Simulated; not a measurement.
## 1T-SnCl2 monolayer in a perpendicular field

Aim: how the 1T-SnCl2 monolayer screens a field along its normal, and what the field does to its bands. A positive field points along +c.

Calculated with an electronic-structure code; plane-wave DFT, PBE-D3(BJ), built-in PAW, in the first sound run; inputs show where later runs differ.

## (1) The structure

The cell holds 3 atoms: 2 Cl and 1 Sn. Its edges and angles: a = 3.284 Å, b = 3.284 Å, c = 36.612 Å, α = 90.0°, β = 90.0°, γ = 120.0°. Vacuum lies along c.

## (2) Relaxing the slab

The starting cell is a guess, so the in-plane lattice and the atoms are relaxed first, with the slab cut off from its images along the normal.

input.yaml reads:

```yaml
crystal:
  lattice:
    - [3.284153, 0.0, 0.0]
    - [-1.6420765, 2.8441599279, 0.0]
    - [0.0, 0.0, 36.6119316774]
  atoms:
    - { symbol: Cl, position: [0.6666666667, 0.3333333333, 0.4615981519] }
    - { symbol: Sn, position: [0.0, 0.0, 0.5] }
    - { symbol: Cl, position: [0.3333333333, 0.6666666667, 0.5384018481] }
  periodic: [true, true, false]
kpoints:
  mp_grid: { grid: [12, 12, 1] }
hamiltonian:
  xc: pbe
  dispersion: d3bj
scf:
  occupations: { method: fermi_dirac, width: 0.05 }
  convergence: { dr2_threshold: 1.0e-09 }
relax:
  f_tol: 0.004
  max_steps: 90
  cell: {}
output:
  write_potential: true
  write_density: true
  volumetric_format: npy
```

Command:

```bash
$ dft run input.yaml --threads 2 --pin off --max-ram 3072MiB --backend cpu --events-out ev --progress --plain --runs-dir out
```

Numbers of over 12 decimals in the logs are rounded to 6 here.

The program printed:

```text
Warning: relax.cell: scf.convergence.dr2_threshold = 1e-9 eV is looser than the 1.82764577433e-10 eV advised for a relaxation that steers and ends on the stress (1e-10 eV for each atom of the cell: 3, times the square of relax.cell.stress_2d_tol = 0.05 N/m over 12.8 Å (the atoms' height at the walk's start and 5 Å past either face), 3.903e-2 GPa, over a crystal's default 0.05). What an SCF threshold leaves in a stress goes as its square root, and in the free energy as the threshold itself, and one threshold admits the most on a small cell: [figures from the program's tests cut] Set scf.convergence.dr2_threshold to 1.82764577433e-10 eV or tighter. [rest of the remark cut]
Engine: dft, aarch64-unknown-linux-gnu
Pseudopotentials: kind: paw
Pseudopotential: Cl, paw, valence charge 7, recommended cutoff 420 eV (normal), Cl.paw
Pseudopotential: Sn, paw, valence charge 14, recommended cutoff 420 eV (normal), Sn.paw
Functional definition: PBE
  parameter kappa = 0.804
  parameter beta = 0.066725
  exchange = pbe_x(kappa = kappa, mu = beta*pi^2/3)
  correlation = pbe_c(beta = beta)
Crystal: 3 atoms, lattice volume = 341.979 Å³
Basis set: ecut = 420 eV, 6795 PW (Γ), exchange–correlation on 48×48×500 points (8 copies of the dense FFT grid, shifted against one another)
Bands: 18, of which v1, the nominal top of the filled ones, is band 14 counted from 1 (13 counted from 0)
Symmetry: 12 space group operations
Space group: P-3m1 (ITA 164), of the structure as read, at distance tolerance 7.0e-5 Å
k-points: 19 of 144
Non-local potential: Cl, projectors of the file, l = 0: 2, l = 1: 2, l = 2: 2
Non-local potential: Sn, projectors of the file, l = 0: 2, l = 1: 2, l = 2: 2, l = 3: 2
PAW form: soft (Blöchl's): semilocal exchange-correlation on the pseudo side does not see the compensation charge
PAW one-centre angular grid: Cl, 110 points (default); XC on 64 Gauss nodes
PAW one-centre angular grid: Sn, 590 points (default); XC on 64 Gauss nodes
Initial density: superposition of atomic densities (neutral atoms: chi_scale 0, normalization atom), corrected by the library's trained network
Initial wavefunctions: pseudopotential atomic-orbital guess
Functional: x = pbe(κ = 0.804, μ = 0.219515), c = pbe(β = 0.066725)
SCF iter   1: F=—  HF=-8180.771799 eV  |F-HF|=—  |Δ(HF+E_count)|=         —  Δρ=3.78e-3  dr2=8.38e-2  ethr=1.77e-3  ⟨swp⟩=17.5  Hψ=3839  notcnv=0
preconditioner: auto → Resta (q_TF=auto, 1.798 Å⁻¹)  ε∞=1.4  [insulator: Δε(μ)=0.740 eV  Ē_g=17.436 eV  σ=0.050 eV  W_gap=1.00  n_scr=20 (ndim 8)  ℏωp=10.6 eV  f_vac=0.820  D(μ)=0.00/eV (n_scr^D=0)  ε∞_Penn≈1.4  vacuum switching on, ρ_ref=2.2e-2 e/Å³]
SCF iter   2: F=—  HF=-8180.753450 eV  |F-HF|=—  |Δ(HF+E_count)|=   1.83e-2  Δρ=2.29e-3  dr2=1.34e-2  ethr=2.99e-4  ⟨swp⟩=5.3  Hψ=1101  notcnv=0
SCF iter   3: F=—  HF=-8180.752244 eV  |F-HF|=—  |Δ(HF+E_count)|=   1.21e-3  Δρ=1.15e-3  dr2=2.93e-3  ethr=4.80e-5  ⟨swp⟩=3.5  Hψ=720  notcnv=0
SCF iter   4: F=—  HF=-8180.752414 eV  |F-HF|=—  |Δ(HF+E_count)|=   1.70e-4  Δρ=1.70e-4  dr2=8.36e-5  ethr=1.05e-5  ⟨swp⟩=2.9  Hψ=625  notcnv=0
SCF iter   5: F=—  HF=-8180.752423 eV  |F-HF|=—  |Δ(HF+E_count)|=   8.48e-6  Δρ=3.80e-5  dr2=2.56e-6  ethr=2.99e-7  ⟨swp⟩=3.8  Hψ=902  notcnv=0
SCF iter   6: F=—  HF=-8180.752344 eV  |F-HF|=—  |Δ(HF+E_count)|=   7.87e-5  Δρ=5.30e-6  dr2=8.34e-8  ethr=9.13e-9  ⟨swp⟩=3.5  Hψ=726  notcnv=0
SCF iter   7: F=—  HF=-8180.752344 eV  |F-HF|=—  |Δ(HF+E_count)|=   6.18e-8  Δρ=1.43e-6  dr2=3.81e-9  ethr=2.98e-10  ⟨swp⟩=3.3  Hψ=739  notcnv=0
SCF iter   8: F=-8180.752344 eV  HF=-8180.752344 eV  |F-HF|=6.28e-11  |Δ(HF+E_count)|=   6.75e-9  Δρ=1.61e-7  dr2=8.73e-11  ethr=3.57e-12  ⟨swp⟩=13.8  Hψ=3121  notcnv=0
SCF 1 converged in 8 iterations: F = -8180.752344 eV  dr2 = 8.73e-11
  greatest PAW one-centre occupation: 0.995 electrons in one spin orbital (limit 2), on the Sn atom at site 1 (counted from 0), in its partial waves of l = 2
relax step   1: F+E_penalty+E_count = -8180.75234426 eV  Δ(F+E_penalty+E_count) = +0.000e0 eV  max|allowed force component| = 7.444e0 eV/Å  Δτ_max = 0.0000 Å  P = +41.959 N/m  Ω = 341.979 Å³  fix = [c, alpha, beta]  reactions: c +0.000 N/m  (8 SCF iters, accepted)
Crystal: 3 atoms, lattice volume = 352.781 Å³
Basis set: ecut = 420 eV, 6999 PW (Γ), exchange–correlation on 48×48×500 points (8 copies of the dense FFT grid, shifted against one another)
Initial density: handed on by an earlier stage of this run
Initial wavefunctions: those handed on with the density
iter 1 solved again at ethr=6.88e-4 eV; its pass at ethr=3.10e-3 eV (dr2=1.93e-1 eV) is discarded
SCF iter   1: F=—  HF=-8183.716343 eV  |F-HF|=—  |Δ(HF+E_count)|=         —  Δρ=4.46e-3  dr2=1.92e-1  ethr=6.88e-4  ⟨swp⟩=2.1  Hψ=2918  notcnv=0
preconditioner: auto → Resta (q_TF=auto, 1.789 Å⁻¹)  ε∞=1.4  [insulator: Δε(μ)=1.547 eV  Ē_g=16.782 eV  σ=0.050 eV  W_gap=1.00  n_scr=20 (ndim 8)  ℏωp=10.5 eV  f_vac=0.808  D(μ)=0.00/eV (n_scr^D=0)  ε∞_Penn≈1.4  vacuum switching on, ρ_ref=2.0e-2 e/Å³]
SCF iter   2: F=—  HF=-8183.683093 eV  |F-HF|=—  |Δ(HF+E_count)|=   3.33e-2  Δρ=2.11e-3  dr2=3.95e-2  ethr=6.86e-4  ⟨swp⟩=4.0  Hψ=784  notcnv=0
SCF iter   3: F=—  HF=-8183.675037 eV  |F-HF|=—  |Δ(HF+E_count)|=   8.06e-3  Δρ=1.08e-3  dr2=2.15e-3  ethr=1.41e-4  ⟨swp⟩=3.1  Hψ=638  notcnv=0
SCF iter   4: F=—  HF=-8183.676517 eV  |F-HF|=—  |Δ(HF+E_count)|=   1.48e-3  Δρ=1.97e-4  dr2=2.13e-4  ethr=7.68e-6  ⟨swp⟩=3.1  Hψ=721  notcnv=0
SCF iter   5: F=—  HF=-8183.676490 eV  |F-HF|=—  |Δ(HF+E_count)|=   2.77e-5  Δρ=3.52e-5  dr2=3.43e-6  ethr=7.62e-7  ⟨swp⟩=3.8  Hψ=733  notcnv=0
SCF iter   6: F=—  HF=-8183.676507 eV  |F-HF|=—  |Δ(HF+E_count)|=   1.73e-5  Δρ=8.19e-6  dr2=3.51e-7  ethr=1.23e-8  ⟨swp⟩=3.3  Hψ=806  notcnv=0
SCF iter   7: F=—  HF=-8183.676427 eV  |F-HF|=—  |Δ(HF+E_count)|=   8.04e-5  Δρ=2.06e-6  dr2=9.33e-9  ethr=1.25e-9  ⟨swp⟩=3.2  Hψ=631  notcnv=0
SCF iter   8: F=—  HF=-8183.676427 eV  |F-HF|=—  |Δ(HF+E_count)|=   1.31e-8  Δρ=5.81e-7  dr2=1.34e-9  ethr=3.57e-12  ⟨swp⟩=13.3  Hψ=3099  notcnv=0
SCF iter   9: F=-8183.676427 eV  HF=-8183.676427 eV  |F-HF|=5.28e-11  |Δ(HF+E_count)|=  2.64e-10  Δρ=9.20e-8  dr2=3.71e-11  ethr=3.57e-12  ⟨swp⟩=10.3  Hψ=2435  notcnv=0
SCF 2 converged in 9 iterations: F = -8183.676427 eV  dr2 = 3.71e-11
  greatest PAW one-centre occupation: 0.994 electrons in one spin orbital (limit 2), on the Sn atom at site 1 (counted from 0), in its partial waves of l = 2
[...]
relax step   7: F+E_penalty+E_count = -8186.46593054 eV  Δ(F+E_penalty+E_count) = -8.728e-2 eV  max|allowed force component| = 5.905e-2 eV/Å  Δτ_max = 0.0672 Å  P = +0.257 N/m  Ω = 512.719 Å³  energy of the carried Pulay correction = -1.251e-2 eV  fix = [c, alpha, beta]  reactions: c +0.000 N/m  (8 SCF iters, accepted)
relax step   8: F+E_penalty+E_count = -8186.46921459 eV  Δ(F+E_penalty+E_count) = -3.284e-3 eV  max|allowed force component| = 4.108e-2 eV/Å  Δτ_max = 0.0284 Å  P = -0.141 N/m  Ω = 523.006 Å³  energy of the carried Pulay correction = -1.311e-2 eV  fix = [c, alpha, beta]  reactions: c -0.000 N/m  (7 SCF iters, accepted)
relax step   9: F+E_penalty+E_count = -8186.46964006 eV  Δ(F+E_penalty+E_count) = -4.255e-4 eV  max|allowed force component| = 2.052e-3 eV/Å  Δτ_max = 0.0085 Å  P = +0.003 N/m  Ω = 522.475 Å³  energy of the carried Pulay correction = -1.308e-2 eV  fix = [c, alpha, beta]  reactions: c +0.000 N/m  (6 SCF iters, accepted)
relax step  10: F+E_penalty+E_count = -8186.53941340 eV  Δ(F+E_penalty+E_count) = -6.977e-2 eV  max|allowed force component| = 8.657e-4 eV/Å  Δτ_max = 0.0000 Å  P = +0.969 N/m  Ω = 522.475 Å³  fix = [c, alpha, beta]  reactions: c +0.000 N/m  stress off target by 9.69e-1 N/m on what of the cell is left free  SCF on the basis re-selected at this cell (its energy is not comparable with the rows above)  (7 SCF iters)
relax step  11: F+E_penalty+E_count = -8186.56410744 eV  Δ(F+E_penalty+E_count) = -2.469e-2 eV  max|allowed force component| = 1.775e-3 eV/Å  Δτ_max = 0.0483 Å  P = +0.513 N/m  Ω = 542.506 Å³  energy of the carried Pulay correction = -3.572e-4 eV  fix = [c, alpha, beta]  reactions: c +0.000 N/m  (7 SCF iters, accepted)
relax step  12: F+E_penalty+E_count = -8186.57354443 eV  Δ(F+E_penalty+E_count) = -9.437e-3 eV  max|allowed force component| = 2.500e-2 eV/Å  Δτ_max = 0.0388 Å  P = +0.040 N/m  Ω = 561.684 Å³  energy of the carried Pulay correction = -7.585e-4 eV  fix = [c, alpha, beta]  reactions: c +0.000 N/m  (7 SCF iters, accepted)
relax step  13: F+E_penalty+E_count = -8186.57410242 eV  Δ(F+E_penalty+E_count) = -5.580e-4 eV  max|allowed force component| = 4.453e-3 eV/Å  Δτ_max = 0.0181 Å  P = -0.008 N/m  Ω = 567.067 Å³  energy of the carried Pulay correction = -8.824e-4 eV  fix = [c, alpha, beta]  reactions: c -0.000 N/m  (6 SCF iters, accepted)
relax step  14: F+E_penalty+E_count = -8186.57410260 eV  Δ(F+E_penalty+E_count) = -1.834e-7 eV  max|allowed force component| = 3.423e-4 eV/Å  Δτ_max = 0.0017 Å  P = -0.001 N/m  Ω = 567.324 Å³  energy of the carried Pulay correction = -8.884e-4 eV  fix = [c, alpha, beta]  reactions: c -0.000 N/m  (6 SCF iters, accepted)
iter 1 solved again at ethr=1.62e-6 eV; its pass at ethr=3.10e-3 eV (dr2=4.54e-4 eV) is discarded
SCF iter   1: F=—  HF=-8186.575051 eV  |F-HF|=—  |Δ(HF+E_count)|=         —  Δρ=2.89e-5  dr2=6.66e-7  ethr=1.62e-6  ⟨swp⟩=4.1  Hψ=3937  notcnv=0
eigensolver tolerance schedule: the retry pair's looser diagonalisation over-reported the residual by 681.37 of it (diagonalisation noise at 0.55 of the residual, at the tolerance the schedule requests for it); recorded, not acted on — ethr = c·dr2/N_el stays at c = 1.0e-1
preconditioner: auto → Resta (q_TF=auto, 1.652 Å⁻¹)  ε∞=1.4  [insulator: Δε(μ)=2.415 eV  Ē_g=10.046 eV  σ=0.050 eV  W_gap=1.00  n_scr=18 (ndim 8)  ℏωp=6.6 eV  f_vac=0.819  D(μ)=0.00/eV (n_scr^D=0)  ε∞_Penn≈1.4  vacuum switching on, ρ_ref=7.3e-3 e/Å³]
SCF iter   2: F=—  HF=-8186.574930 eV  |F-HF|=—  |Δ(HF+E_count)|=   1.21e-4  Δρ=1.36e-5  dr2=1.49e-7  ethr=2.38e-9  ⟨swp⟩=3.8  Hψ=915  notcnv=0
SCF iter   3: F=—  HF=-8186.574954 eV  |F-HF|=—  |Δ(HF+E_count)|=   2.39e-5  Δρ=3.37e-6  dr2=9.64e-9  ethr=5.32e-10  ⟨swp⟩=2.5  Hψ=590  notcnv=0
SCF iter   4: F=—  HF=-8186.574957 eV  |F-HF|=—  |Δ(HF+E_count)|=   3.29e-6  Δρ=4.77e-7  dr2=1.72e-9  ethr=3.44e-11  ⟨swp⟩=2.5  Hψ=665  notcnv=0
SCF iter   5: F=-8186.574957 eV  HF=-8186.574957 eV  |F-HF|=1.09e-8  |Δ(HF+E_count)|=   6.08e-9  Δρ=1.40e-7  dr2=6.04e-11  ethr=3.57e-12  ⟨swp⟩=15.8  Hψ=2839  notcnv=0
SCF 15 converged in 5 iterations: F = -8186.574957 eV  dr2 = 6.04e-11
relax step  15: F+E_penalty+E_count = -8186.57495738 eV  Δ(F+E_penalty+E_count) = -8.548e-4 eV  max|allowed force component| = 8.410e-4 eV/Å  Δτ_max = 0.0000 Å  P = -0.004 N/m  Ω = 567.324 Å³  fix = [c, alpha, beta]  reactions: c -0.000 N/m  stress off target by 3.62e-3 N/m on what of the cell is left free  SCF on the basis re-selected at this cell (its energy is not comparable with the rows above)  (5 SCF iters)
basis re-selected at this cell: Δ(F+E_penalty+E_count) = -8.548e-4 eV, ΔP = -0.002 N/m vs the last step (what re-selecting the basis moved, of the pressure what is left beyond the Pulay correction that the steps carried, after the strain that the cell walked since its last selection, with what the two solves' SCF thresholds leave and, on support functions, any second-order correction that the steps lacked; it is no m [...]
WARN: The output density's exchange-correlation potential varies sharply where the density is thin. Do not read a vacuum level from v_tot or v_xc, or from such a field of the output density. On a cell that repeats whose density bears no net charge and no dipole along the vacuum's axis use v_es (v_loc + v_h of the components); under efield.dipole_correction with no amplitude use v_es + v_field, which holds any externa [...]
SCF converged after 5 iterations
Free energy (F): -8186.574957 eV
Harris-Foulkes:  -8186.574957 eV  (|F-HF|=1.09e-8)
Internal energy: -8186.574957 eV  (E = F + TS)
E sigma→0 (E₀):  -8186.574957 eV
Fermi energy:    -5.491025 eV
--- Per-component energies (eV) ---
  E_band       = -487.457470
  E_kinetic    = 504.893322
  E_local      = -37207.988088  (includes V_loc(G=0)·N_el)
  E_nonlocal   = 23.593470
  E_hartree    = 18435.341568
  E_xc         = -597.375233
  E_vxc        = -339.923407  (∫ρ·V_xc dr)
  E_paw        = -5448.528412  (= ΣΔE_a)
  E_vpaw       = -338.716504  (= ΣTr[D̂ρ^β])
  E_aug_tail   = 0.000181  (compensation charges beyond the density's cutoff)
  E_ewald      = 16103.919687
  E_disp       = -0.431452  (pairwise vdW)
  E_smearing   = -0.000000  (= −TS)
  E_closure    = -0.000000  (closes the sum)
  Σ components = -8186.574957   (vs F -8186.574957, Δ=0.00e0)
--- Forces (eV/Å), atoms counted from 1 ---
  atom   1  Cl     0.00000000     0.00000000     0.00084096
  atom   2  Sn    -0.00000000     0.00000000     0.00000000
  atom   3  Cl     0.00000000    -0.00000000    -0.00084096
  max |Σ_I F_I| component: 7.40e-17 eV/Å
--- 2D stress c σ (N/m, compression-positive) ---
       -0.003621       0.000000       0.000000
       -0.000000      -0.003621      -0.000000
        0.000000      -0.000000      -0.000000
  P = ½ c Tr σ = -0.0036 N/m
--- Band table (eV; the first three rows and the last of 19) ---
  k-point 0: bands = [... 10 lower, -8.7146, -8.7146, -8.5469, -7.4800, -4.3383, -2.6183, -2.6183, -0.4937]
  k-point 1: bands = [... 10 lower, -8.7645, -8.6569, -8.5411, -7.3523, -4.1666, -2.7238, -2.5576, -0.3772]
  k-point 2: bands = [... 10 lower, -8.9327, -8.6148, -8.5356, -7.1349, -3.7931, -2.8386, -2.4024, -0.1472]
  k-point 18: bands = [... 10 lower, -9.6820, -8.6050, -8.6050, -6.7534, -2.3645, -2.3645, -2.0331, 1.2814]
--- Relaxed structure (13 steps of the walk, 13 accepted, 2 SCFs on fresh bases) ---
  F+E_penalty+E_count = -8186.57495738 eV   max|allowed force component| = 8.410e-4 eV/Å   (the final SCF, on the basis selected at the relaxed cell)
  cell:  # Å, volume = 567.3241 Å³
    - [4.229986, 0, 0]
    - [-2.114993, 3.663276, 0]
    - [0, 0, 36.6119316774]
  atoms:
    - { symbol: Cl, position: [0.666667, 0.333333, 0.458549] }
    - { symbol: Sn, position: [0, 0, 0.500000] }
    - { symbol: Cl, position: [0.333333, 0.666667, 0.541451] }
```

Run time: 78 s. Hardware: 2 threads of Arm Neoverse V1, shared host; peak memory 0.76 GiB.

The steps of the relaxation:

| step | energy less that of the first step (eV) | largest force component (eV/Å) | volume (Å³) |
| --- | --- | --- | --- |
| 1 | 0.0000 | 7.4437 | 341.98 |
| 2 | -2.9241 | 4.4532 | 352.78 |
| 3 | -4.4193 | 1.8181 | 361.45 |
| 4 | -5.1168 | 0.5453 | 395.91 |
| 5 | -5.4371 | 0.0696 | 432.39 |
| 6 | -5.6263 | 0.1004 | 471.70 |
| 7 | -5.7136 | 0.0590 | 512.72 |
| 8 | -5.7169 | 0.0411 | 523.01 |
| 9 | -5.7173 | 0.0021 | 522.47 |
| 10* | -5.7871 | 0.0009 | 522.47 |
| 11 | -5.8118 | 0.0018 | 542.51 |
| 12 | -5.8212 | 0.0250 | 561.68 |
| 13 | -5.8218 | 0.0045 | 567.07 |
| 14 | -5.8218 | 0.0003 | 567.32 |
| 15* | -5.8226 | 0.0008 | 567.32 |

Relaxation steps marked * repeat the geometry before them on a plane-wave basis chosen anew for their cell, so energy and pressure can jump there.

The run keeps the 12 symmetry operations that it works with, so distortions that break them were not tested.

| cell as run | before | after | change |
| --- | --- | --- | --- |
| a (Å) | 3.284 | 4.230 | +28.8 % |
| b (Å) | 3.284 | 4.230 | +28.8 % |

The atoms that moved most (Å, along periodic axes as changes of fractional coordinates times the final cell, across vacuum about the mean position):

| atom | dx | dy | dz | length |
| --- | --- | --- | --- | --- |
| Cl3 | 0.000 | 0.000 | 0.112 | 0.112 |
| Cl1 | 0.000 | 0.000 | -0.112 | 0.112 |

Final coordinates:

```xyz
3
Lattice="4.2300 0.0000 0.0000 -2.1150 3.6633 0.0000 0.0000 0.0000 36.6119" Properties=species:S:1:pos:R:3
Cl    2.1150    1.2211   16.7884
Sn    0.0000    0.0000   18.3060
Cl    0.0000    2.4422   19.8236
```

Numbers from this step:

* gap on the k-mesh: 2.415 eV

The lattice constant a goes from 3.284 to 4.230 Å.

(Continued in part 2 of 4.)

[Logs are printed without paths, hosts, clocks, repeated set-up lines and the standing remarks that a program may print on its own settings, such as how far it seeks lower states.]

[Hosts, paths, dates, database ids (printed as entryN), source tags and the programs' standing remarks are cut or masked in the printed files.]

[Maps of the electrostatic potential energy from the program leave out the sawtooth potential of an applied field or a dipole correction, so their vacuum need not be flat; planar profiles and work functions include it.]
